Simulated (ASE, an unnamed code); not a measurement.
**Twisted 2H-MoTe2/1T-TiSe2 bilayer, 21.79° (42 atoms): cost and accuracy of settings**

One fixed geometry of twisted 2H-MoTe2/1T-TiSe2 bilayer, 21.79° (42 atoms) is solved on a ladder of settings. A setting counts as converged where the r.m.s. difference of forces stays under 1 % of the r.m.s. force.

Method: Kohn-Sham DFT, PBE+D3(BJ), PAW (set soft_2), plane waves, in the unnamed code.

This is a report of a sequence of runs, with most program output left out.

**1. Starting point**

The cell holds 42 atoms: 7 Mo, 14 Te, 7 Ti and 14 Se. Its edges and angles: a = 9.339 Å, b = 9.339 Å, c = 26.040 Å, α = 90.0°, β = 90.0°, γ = 120.0°. It derives from Te2Mo and TiSe2. 2H-MoTe2 (a = 3.52 Å) under 1T-TiSe2 (a = 3.54 Å), bilayer, commensurate cell of 7 unit cells a layer, twist 21.79 deg, both strained to the mean lattice constant; facing planes 3.34 Å apart; 16 Å of vacuum; layers as built, displaced by a Gaussian of 0.01 Å. Regions: layer 1, 21 atoms (7 Mo and 14 Te); layer 2, 21 atoms (7 Ti and 14 Se). Vacuum lies along c.

Limits known from the start: The main run has no spin polarisation, so moments on Ti can't form in it, and no Hubbard term. The levels lack spin–orbit coupling, which is large for the heavy elements here.

**2. Plane-wave single point**

This run is the reference for what follows, at a cutoff of 420 eV.

The input, input.yaml:

```yaml
crystal:
  lattice:
    - [9.3395, 0.0, 0.0]
    - [-4.66975, 8.08824, 0.0]
    - [0.0, 0.0, 26.04]
  atoms:
    - { symbol: Mo, position: [0.19184, 0.23856, 0.37627] }
    - { symbol: Te, position: [0.23984, 0.0484, 0.44597] }
    - { symbol: Te, position: [0.23944, 0.04814, 0.30784] }
    - { symbol: Mo, position: [0.33282, 0.66684, 0.37609] }
    - { symbol: Te, position: [0.38055, 0.47572, 0.44586] }
    - { symbol: Te, position: [0.38028, 0.47656, 0.30719] }
    - { symbol: Mo, position: [0.47718, 0.09773, 0.37611] }
    - { symbol: Te, position: [0.52533, 0.90806, 0.44535] }
[... 30 atom lines left out ...]
    - { symbol: Se, position: [0.9037, 0.52366, 0.57409] }
    - { symbol: Ti, position: [0.85852, 0.28868, 0.63371] }
    - { symbol: Se, position: [0.09493, 0.47442, 0.6927] }
    - { symbol: Se, position: [0.04763, 0.24019, 0.57409] }
kpoints:
  mp_grid: { grid: [2, 2, 1] }
hamiltonian:
  xc: pbe
  dispersion: d3bj
scf:
  occupations: { method: gaussian, width: 0.025 }
output:
  forces: true
  populations: true
  dos:
    method: { smearing: { sigma: 0.1 } }
    de: 0.1
    projected:
      site_lists:
        Mo: [Mo]
        Se: [Se]
        Te: [Te]
        Ti: [Ti]
        layer_1: [0, 1, 2, 3, 4, 5, 6, 7, 8, 9, 10, 11, 12, 13, 14, 15, 16, 17, 18, 19, 20]
        layer_2: [21, 22, 23, 24, 25, 26, 27, 28, 29, 30, 31, 32, 33, 34, 35, 36, 37, 38, 39, 40, 41]
  eigenvalues: true
  write_density: true
  write_potential: true
  volumetric_format: npy
```

On the command line:

```
dft run input.yaml --threads 4 --pin off --max-ram 8192MiB --backend cpu --events-out ev --progress --plain --runs-dir out
```

The job ended after 2.4 min (4 threads of Arm Neoverse V2, shared host; peak memory 5.4 GiB; 9.2 min of CPU time).

The program notes that it cut back its work space to fit the memory limit.

Read from the output:

```yaml
free_energy: -226522.1453 eV
free_energy_per_atom: -5393.3844 eV/atom
scf_cycles: 14
r_m_s_force_component: 0.1195 eV/Å
longest_force: 0.381 eV/Å
fermi_energy: 2.929 eV
levels_partly_filled_by_over_2_per_cent: 3
spilling_of_the_projection: 0.003872
```

The r.m.s. force component of 0.12 eV/Å sets the scale for the differences below.

**3. Functional revPBE+D3(BJ)**

This functional strengthens the gradient correction of exchange, which tends to weaken binding against PBE. Besides, the parameters of the dispersion term change with the functional.

This step: Kohn-Sham DFT, revPBE+D3(BJ), PAW (set soft_2), plane waves (unnamed code).

input.yaml: that of step 2 with these lines changed.

```diff
@@ -10,3 +10,3 @@
 hamiltonian:
-  xc: pbe
+  xc: revpbe
   dispersion: d3bj
@@ -16,3 +16,3 @@
   forces: true
-  populations: true
+  populations: intrinsic
   dos:
@@ -29,4 +29 @@
   eigenvalues: true
-  write_density: true
-  write_potential: true
-  volumetric_format: npy
```

Run time: 2.4 min. Hardware: 4 threads; peak memory 5.5 GiB; 9 min of CPU time.

Forces differ from the reference by 30 meV/Å r.m.s., 25 % of their size.

**4. Accuracy high**

The program's preset is set to high. The cutoff stays at 420 eV, so this doesn't test the plane-wave basis.

This step: Kohn-Sham DFT, PBE+D3(BJ), PAW (set soft_2), plane waves (unnamed code).

input.yaml: that of step 3 with these lines changed.

```diff
@@ -10,3 +10,3 @@
 hamiltonian:
-  xc: revpbe
+  xc: pbe
   dispersion: d3bj
@@ -16,5 +16,5 @@
   forces: true
-  populations: intrinsic
+  populations: true
   dos:
-    method: { smearing: { sigma: 0.1 } }
+    method: { smearing: { sigma: 0.15 } }
     de: 0.1
@@ -29 +29,2 @@
   eigenvalues: true
+accuracy: high
```

The job ended after 2.2 min (4 threads; peak memory 5.6 GiB).

Forces differ from the reference by 0.002 meV/Å r.m.s., 0.0014 % of their size.

**5. Cutoff 250 eV**

The basis is cut, and this run measures the price in accuracy. It goes from 420 to 250 eV.

input.yaml: that of step 4 with these lines changed.

```diff
@@ -16,3 +16,3 @@
   forces: true
-  populations: true
+  populations: intrinsic
   dos:
@@ -29,2 +29,3 @@
   eigenvalues: true
-accuracy: high
+basis:
+  ecutwfc: "250 eV"
```

Run time: 60 s. Hardware: 4 threads; peak memory 5.8 GiB.

The program notes that the cutoff lies under the one recommended for these potentials.

Forces differ from the reference by 38 meV/Å r.m.s., 32 % of their size, far over a tolerance of 1 %; the energy by +678 meV/atom. The setting is coarser than the default on purpose.

**6. Γ point alone**

Dropping to Γ tests how far the cell itself samples the zone.

input.yaml, the sections that differ from step 5:

```yaml
kpoints:
  mp_grid: { grid: [1, 1, 1] }
output:
  forces: true
  populations: true
  dos:
    method: { smearing: { sigma: 0.1 } }
    de: 0.1
    projected:
      site_lists:
        Mo: [Mo]
        Se: [Se]
        Te: [Te]
        Ti: [Ti]
        layer_1: [0, 1, 2, 3, 4, 5, 6, 7, 8, 9, 10, 11, 12, 13, 14, 15, 16, 17, 18, 19, 20]
        layer_2: [21, 22, 23, 24, 25, 26, 27, 28, 29, 30, 31, 32, 33, 34, 35, 36, 37, 38, 39, 40, 41]
  eigenvalues: true
# crystal, hamiltonian, scf: as in step 5
# basis: removed
```

The job ended after 49 s (4 threads; peak memory 2.5 GiB; 3.1 min of CPU time).

Forces differ from the reference by 140 meV/Å r.m.s., 117 % of their size, far over a tolerance of 1 %. The setting is coarser than the default on purpose.

**7. All settings compared**

Differences are against the plane-wave reference (Kohn-Sham DFT, PBE+D3(BJ), PAW (set soft_2), plane waves), whose r.m.s. force component is 0.119 eV/Å. Energies are set beside the reference only for runs with its functional, potentials and electron count. Times are for 4 threads of Arm Neoverse V2, shared host. The reference's time includes grids, which some other runs skip.

```tsv
run	Δ force, r.m.s. (meV/Å)	share of r.m.s. force (%)	Δ energy (meV/atom)	cycles	time	host memory (GiB)
reference	-	-	-	14	2.4 min	5.4
functional revPBE+D3(BJ)	29.7	24.9	-	15	2.4 min	5.5
accuracy high	0.002	0.0014	0	14	2.2 min	5.6
cutoff 250 eV	38.5	32.2	678	14	60 s	5.8
Γ point alone	140	117	0.0349	40	49 s	2.5
```

**8. What the reference run shows**

With the settings judged, the reference run is read for its physics.

Length of the force by element:

```tsv
element	coordination	atoms	mean length of the force (eV/Å)	spread	least	most
Mo	all	7	0.239	0.0688	0.102	0.323
Se	all	14	0.167	0.0806	0.0498	0.381
Te	all	14	0.202	0.0511	0.121	0.299
Ti	all	7	0.186	0.0713	0.0666	0.294
```

Löwdin charges by element (they lack the spilled electrons, 0.058 e an atom on average):

```tsv
element	coordination	atoms	mean charge (e)	spread	least	most
Mo	all	7	-0.0483	0.0047	-0.0571	-0.0423
Se	all	14	-0.295	0.0127	-0.313	-0.279
Te	all	14	0.136	0.0106	0.121	0.150
Ti	all	7	0.714	0.0047	0.707	0.723
```

By region:

```tsv
region	atoms	mean length of the force (eV/Å)
layer 1	21	0.214
layer 2	21	0.173
```

Density of states as counts of states in windows of 1 eV (from the Fermi level), total and the larger projections:

```tsv
from (eV)	to (eV)	total	layer 1	Se p	Te p	Ti d	Mo d	Te s
-18	-14	0.0	0.0	0.0	0.0	0.0	0.0	0.0
-14	-13	3.5	0.0	0.1	0.0	0.0	0.0	0.0
-13	-12	27.8	3.5	0.3	0.2	1.2	0.0	2.2
-12	-11	8.2	8.0	0.0	0.5	0.0	0.3	6.5
-11	-10	16.5	16.4	0.0	0.5	0.0	1.7	13.8
-10	-6	0.0	0.0	0.0	0.0	0.0	0.0	0.0
-6	-5	3.5	2.0	1.1	1.5	0.2	0.3	0.0
-5	-4	32.6	16.7	11.8	11.5	2.1	4.1	0.4
-4	-3	31.8	15.3	12.2	10.0	3.1	3.8	0.8
-3	-2	48.3	20.8	18.3	12.0	8.0	7.9	0.5
-2	-1	40.9	22.7	14.3	12.0	2.6	9.9	0.6
-1	0	24.8	18.9	3.3	8.1	2.0	10.4	0.2
0	1	14.8	0.4	2.9	0.1	11.1	0.2	0.0
1	2	47.8	20.1	4.6	5.6	22.1	13.8	0.2
2	3	30.6	17.1	4.2	7.6	7.4	8.8	0.6
```

The stored curve holds about 238 of the 630 electrons; the rest, give or take the few that broadening carries across the Fermi level, lie in deeper levels below its range.

The levels nearest the highest filled one (over half full), pooled over k-points and spins:

```tsv
level less the highest filled one (eV)	occupation
-0.127	2
-0.124	2
-0.121	2
-0.0057	1.42
-0.0049	1.39
0	1.19
0.338	0
0.343	0
0.353	0
0.367	0
0.379	0
0.386	0
```

Planar average of the electrostatic potential energy along the normal, with the Fermi level as zero, after a running mean with a triangular window 4 Å wide at its base:

```tsv
height (Å)	potential energy (eV)
0.0	5.14
0.7	5.11
1.4	5.09
2.2	5.06
2.9	5.04
3.8	5.00
4.5	4.94
5.2	4.64
5.9	3.64
6.7	2.02
7.4	-0.24
8.1	-2.86
8.8	-5.71
9.5	-7.54
10.4	-6.79
11.1	-4.34
11.9	-1.49
12.6	0.46
13.3	1.13
14.0	0.11
14.8	-2.17
15.5	-4.50
16.3	-5.92
17.1	-5.40
17.8	-3.51
18.5	-0.73
19.2	2.11
20.0	4.09
20.7	5.06
21.4	5.26
22.1	5.27
23.0	5.24
23.7	5.22
24.4	5.19
25.2	5.17
25.9	5.14
```

Valence density in the ca plane at fractional y = 0.048, with atoms of Te and Se within 0.2 Å of it. It is the smooth field of the valence electrons, not physical close to the nuclei.

Values in e/Å³, 13 rows by 16 columns, each cell a mean:
```
 0  0  0  0  0  0  0  1  0  0  0  0  0  0  0  0
 1  0  0  0  0  0  0  0  3  2  0  0  0  0  0  0
 1  1  0  0  0  0  0  0 11  7  0  0  0  0  0  0
 0  0  0  0  0  0  0  0  1  1  0  0  0  0  0  0
 0  0  0  0  0  3  1  0  0  0  0  0  0  0  0  0
 0  0  0  0  0  4  2  0  0  0  0  0  0  0  0  0
 3  1  0  0  0  0  0  0  0  0  0  0  0  0  0  0
 3  1  0  0  0  0  0  1  0  0  0  0  0  0  0  0
 0  0  1  0  0  0  0  1  0  0  0  0  0  0  0  0
 0  1 10  1  0  1  1  0  0  0  0  0  0  0  0  0
 0  1  5  1  0  0  0  0  0  0  0  0  0  0  0  0
 0  0  0  0  0  0  0  1  0  0  0  0  0  0  0  0
 0  0  0  0  0  0  1  5  0  0  0  0  0  0  0  0
```
Columns run along c (16.0 Å, from fractional 0.36 to 0.97 of the cell), rows up along a (9.3 Å). Atoms in or near the plane, at fractional coordinates: Te at (0.45, 0.24), Se at (0.69, 0.81).

Electrostatic potential energy in the ca plane at fractional y = 0.048, with atoms of Te and Se within 0.2 Å of it. With pseudopotentials it is smooth inside the atoms' cores, unlike the true potential.

Ten even steps from '0' (-19 eV) to '9' (8 eV), each cell a mean:
```
99999999999999999988888999988778999999986200
99999999999999999876678877887667899999987643
99999999999999999875566544676557899999998877
99999999999999999876665200366667899999999988
99999999999999999987775100267778999999999998
99999999999999999998886311478889999999999998
99999999999999999988888656788889999998778888
99999999999999999987788888888778999974224788
99999999999999999876678888887667899851211588
99999999999999999865567877876557899841330488
99999999999999999876676533576667899851111688
99999999999999999987774000157788999985235778
99999999999999999998872000047889999998777755
99999999999999999999872000047899999999987421
99999999999999999987775100267778999999986300
99999999999999999742246544663225799998876411
99999999999999998426623777622661589986446655
99999999999999997279971688618995279973114777
99999999999999997279971688618995279973114788
99999999999999998426623788732661589986346788
99999999999999999742247888864225799998777765
99999999999999999887788888888778999999986300
99999999999999999998999999999989999999985000
99999999999999999998899999999889999999984000
```
Columns run along c (16.0 Å, from fractional 0.03 to 0.65 of the cell; values clipped at the 3rd and 97th percentile), rows up along a (9.3 Å). Atoms in or near the plane, at fractional coordinates: Te at (0.45, 0.24), Te at (0.31, 0.24).

Mean Löwdin charges: Mo -0.05, Se -0.30, Te +0.14, Ti +0.71 e (they miss 0.39 % of the electrons, so they add up to more than the cell's charge). Just under the Fermi level the largest share is Mo d (44 % of the projected weight), just over it Ti d (69 % of the projected weight). The potential slopes across the vacuum by 0.034 eV/Å: the slab bears a dipole, and with periodic images along the normal there is no flat vacuum level to read.

**9. Distances and neighbours**

These statistics describe the geometry on which the runs were made.

Normalised to the volume that the atoms fill. g(r), total and by pair (bins of 0.2 Å):

```tsv
r (Å)	total	Se-Se	Se-Te	Se-Mo	Se-Ti	Te-Te	Te-Mo
2.50	2.63	0.00	0.00	0.00	23.70	0.00	0.00
2.70	2.33	0.00	0.00	0.00	0.00	0.00	20.93
2.90	0.00	0.00	0.00	0.00	0.00	0.00	0.00
3.10	0.00	0.00	0.00	0.00	0.00	0.00	0.00
3.30	0.00	0.00	0.00	0.00	0.00	0.00	0.00
3.50	4.33	12.45	0.47	0.00	0.00	13.05	0.00
3.70	0.87	5.64	0.41	0.00	0.00	1.41	0.00
3.90	0.16	0.00	0.72	0.00	0.00	0.00	0.00
4.10	0.00	0.00	0.00	0.00	0.00	0.00	0.00
4.30	1.04	0.00	0.59	0.00	8.15	0.00	0.00
4.50	0.93	0.00	0.27	0.00	0.00	0.00	7.80
4.70	0.11	0.00	0.50	0.00	0.00	0.00	0.00
4.90	0.05	0.00	0.00	0.00	0.00	0.00	0.00
5.10	1.12	2.96	0.21	0.14	0.00	6.10	0.00
5.30	0.26	0.00	0.40	0.78	0.00	0.00	0.00
5.50	0.41	0.00	0.38	0.00	2.85	0.00	0.00
5.70	2.15	0.00	0.33	1.25	7.00	0.00	9.64
5.90	0.09	0.00	0.00	0.11	0.00	0.00	0.00
6.10	1.49	4.44	0.30	0.00	0.00	4.15	0.00
6.30	0.72	3.72	0.41	1.14	0.00	0.00	0.00
6.50	0.24	0.00	0.57	0.52	0.00	0.00	0.00
6.70	0.08	0.00	0.00	0.00	0.00	0.00	0.00
6.90	0.28	0.00	0.85	0.46	0.00	0.00	0.00
7.10	1.65	3.12	0.40	0.90	0.00	6.20	0.00
7.30	0.38	0.00	0.83	0.14	0.00	0.00	0.00
7.50	1.44	0.00	0.65	0.27	5.50	0.00	5.40
7.70	0.23	0.00	0.41	0.73	0.00	0.00	0.00
7.90	0.78	2.33	0.26	0.53	0.00	2.47	0.00
```

Bonds by pair of elements; cutoffs follow the first minimum of g(r), held within bounds set by covalent radii, and pairs that aren't listed don't count as bonded:

```tsv
pair A-B	cutoff (Å)	bonds	mean length (Å)	spread (Å)	shortest (Å)	B about A	A about B
Se-Ti	3.28	42	2.56	0.013	2.53	3	6
Te-Mo	3.42	42	2.72	0.011	2.70	3	6
```

How many atoms have how many bonded neighbours:

```tsv
element	mean	3	6
Mo	6	0	7
Se	3	14	0
Te	3	14	0
Ti	6	0	7
```

Bond angles (no mean is given where the spread exceeds 20°):

```tsv
angle	count	mean (°)	spread (°)
Te-Mo-Te	105	-	-
Se-Ti-Se	105	-	-
Mo-Te-Mo	42	80.9	0.4
Ti-Se-Ti	42	87.2	0.4
```

With the cutoffs above, all Mo atoms have 6, all Se atoms have 3, all Te atoms have 3 and all Ti atoms have 6 bonded neighbours.

A closer look about Se33, which bears the longest force: 11 atoms, nearest first, numbered in the order of the input, with positions taken from that point.

```tsv
atom	x	y	z	distance (Å)	bonds	Löwdin charge (e)	Fx	Fy	Fz (eV/Å)
Se33	0.00	0.00	0.00	0.00	3	-0.31	-0.145	0.128	0.328
Ti25	1.33	1.55	1.56	2.57	6	0.72	-0.043	0.010	-0.229
Ti37	0.68	-1.93	1.55	2.57	6	0.71	-0.131	0.140	-0.049
Ti31	-2.03	0.39	1.56	2.59	6	0.72	0.188	0.017	-0.122
Te14	0.65	-0.38	-3.32	3.41	3	0.15	0.128	-0.002	-0.210
Se30	-0.66	-3.44	0.00	3.50	3	-0.31	-0.005	-0.164	-0.108
Se39	2.66	-2.30	0.01	3.52	3	-0.30	0.068	0.008	-0.194
Se27	3.33	1.17	0.00	3.53	3	-0.31	-0.001	-0.165	0.196
Se36	-2.67	2.32	0.00	3.54	3	-0.31	0.004	0.020	0.046
Se24	-3.35	-1.16	0.01	3.54	3	-0.31	-0.001	0.091	-0.130
Se42	0.65	3.49	0.01	3.55	3	-0.31	0.118	-0.054	0.136
```

The column of bonds counts only the pairs Se-Ti within 3.28 Å, Te-Mo within 3.42 Å; other neighbours, such as metal atoms beside each other in a compound, aren't counted, and periodic images can show an atom twice.

**10. Summary of results**

* free energy per atom: -5393.3844 eV/atom
* r.m.s. force component: 0.1195 eV/Å
* wall time of the 5 DFT runs: 8.8 min

In words: Tightening the reference moves its forces by 0.0014 % with the preset high at the same cutoff, within the tolerance. No finished run tests a higher cutoff or a denser k-mesh on its own, so convergence there is open, and in a cell without a clear gap sampling can be the largest error. Of the other numerical variants, cutoff 250 eV (32 %) and Γ point alone (117 %) lie over 1 %. The change to functional revPBE+D3(BJ) moves the forces by 30 meV/Å r.m.s. (25 %).

Levels near the Fermi energy are neither full nor empty under the smearing, so no gap is quoted. With the cutoffs above, all Mo atoms have 6, all Se atoms have 3, all Te atoms have 3 and all Ti atoms have 6 bonded neighbours.

What to keep in mind: The geometry was built by rule, was displaced at random and isn't relaxed at this level: its force components are 0.12 eV/Å r.m.s. The slab bears a dipole and has periodic images along its normal, so a spurious field crosses the vacuum.

[Logs are printed without paths, hosts, clocks, repeated set-up lines and the standing remarks that a program may print on its own settings, such as how far it seeks lower states.]

[Hosts, paths, dates, database ids (printed as entryN), source tags and the programs' standing remarks are cut or masked in the printed files.]
